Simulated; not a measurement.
Records of electronic-structure calculations.

**Random alloy of the zinc-blende GaP-GaAs line, x = 0.25 (64 atoms): geometry optimisation**

The cell holds 64 atoms: 32 Ga, 24 P and 8 As. Cell: a = 11.143 Å, b = 11.144 Å, c = 11.143 Å, α = 90.0°, β = 90.0°, γ = 90.0°. It derives from GaP (zinc-blende GaP-GaAs) and GaAs, repeated 2×2×2. zinc-blende GaP-GaAs: 64 atoms, 8 of 32 P sites given to As at random, cell and internal coordinates interpolated linearly between the end members (Vegard's rule), displaced by a Gaussian of 0.02 Å. Lattice constants are starting values near those of PBE; then relaxed.

| Item | Value |
| --- | --- |
| method | Kohn-Sham DFT, PBE, PAW (set soft_2), plane waves (and 3 further levels or steps) |
| program | unnamed code |
| settings of one run | cutoff 420 eV, 1×1×1 k-mesh, Fermi-Dirac occupations, smearing width 0.025 eV, threads 4, repeats 1×1×1, PAW set soft 2 |
| cost | 7 runs, 61 min in all on 4 threads of Intel Xeon at 2.50GHz (Skylake/Cascade Lake), shared host (the runs of this entry) |
| notes | One k-point samples the zone, so gaps and level spacings can miss the band edges. Between filled and empty levels lie 1.14 eV (at Γ alone); a semilocal functional tends to put such gaps too low. The host structure and its lattice constant were typed by rule, without a check against the phase diagram. Only the Γ point is sampled in the main run, in a cell whose shortest periodic width is 11 Å. |
| energy change in the relaxation | -15.01 meV/atom |
| r.m.s. displacement | 0.059 Å |
| largest displacement | 0.131 Å |
| free energy per atom | -2782.2309 eV/atom |
| density | 4.289 g/cm³ |
| pressure | -0.002954 GPa |
| r.m.s. force component | 0.00086 eV/Å |
| spacing of highest filled and lowest empty level | 1.137 eV |
| wall time of the 7 DFT runs | 61 min |

Relaxation lowers the energy by 15.0 meV/atom and moves atoms by 0.059 Å r.m.s.; the r.m.s. force component goes from 0.35 to 8.6e-4 eV/Å. Displacements are taken in the final cell, so they leave out its strain. By the final cutoffs no bond was broken or made. The cell grew by 0.1 % in volume.

### Structural relaxation of random alloy of the zinc-blende GaAs-AlAs line, x = 0.75 (64 atoms)

The cell holds 64 atoms: 8 Ga, 32 As and 24 Al. Cell: a = 11.475 Å, b = 11.474 Å, c = 11.475 Å, α = 90.0°, β = 90.0°, γ = 90.0°. It derives from GaAs (zinc-blende GaAs-AlAs) and AlAs, repeated 2×2×2. zinc-blende GaAs-AlAs: 64 atoms, 24 of 32 Ga sites given to Al at random, cell and internal coordinates interpolated linearly between the end members (Vegard's rule), displaced by a Gaussian of 0.02 Å. Lattice constants are starting values near those of PBE; then relaxed.

- method: Kohn-Sham DFT, PBE, PAW (set soft_2), plane waves (and 3 further levels or steps)
- program: unnamed code
- settings of one run: cutoff 420 eV, 1×1×1 k-mesh, Fermi-Dirac occupations, smearing width 0.025 eV, threads 4, repeats 1×1×1, PAW set soft 2
- cost: 7 runs, 64 min in all on 4 threads of Intel Xeon at 2.50GHz (Skylake/Cascade Lake), shared host (the runs of this entry)
- notes: One k-point samples the zone, so gaps and level spacings can miss the band edges. Between filled and empty levels lie 1.28 eV (at Γ alone); a semilocal functional tends to put such gaps too low. The host structure and its lattice constant were typed by rule, without a check against the phase diagram. Only the Γ point is sampled in the main run, in a cell whose shortest periodic width is 11 Å.
- energy change in the relaxation: -5.013 meV/atom
- r.m.s. displacement: 0.031 Å
- largest displacement: 0.062 Å
- free energy per atom: -3102.8920 eV/atom
- density: 3.96 g/cm³
- pressure: 0.02533 GPa
- r.m.s. force component: 0.00179 eV/Å
- spacing of highest filled and lowest empty level: 1.282 eV
- wall time of the 7 DFT runs: 64 min

Relaxation lowers the energy by 5.01 meV/atom and moves atoms by 0.031 Å r.m.s.; the r.m.s. force component goes from 0.22 to 0.0018 eV/Å. Displacements are taken in the final cell, so they leave out its strain. By the final cutoffs no bond was broken or made. The cell grew by 0.1 % in volume.

[Hosts, paths, dates, database ids (printed as entryN), source tags and the programs' standing remarks are cut or masked in the printed files.]
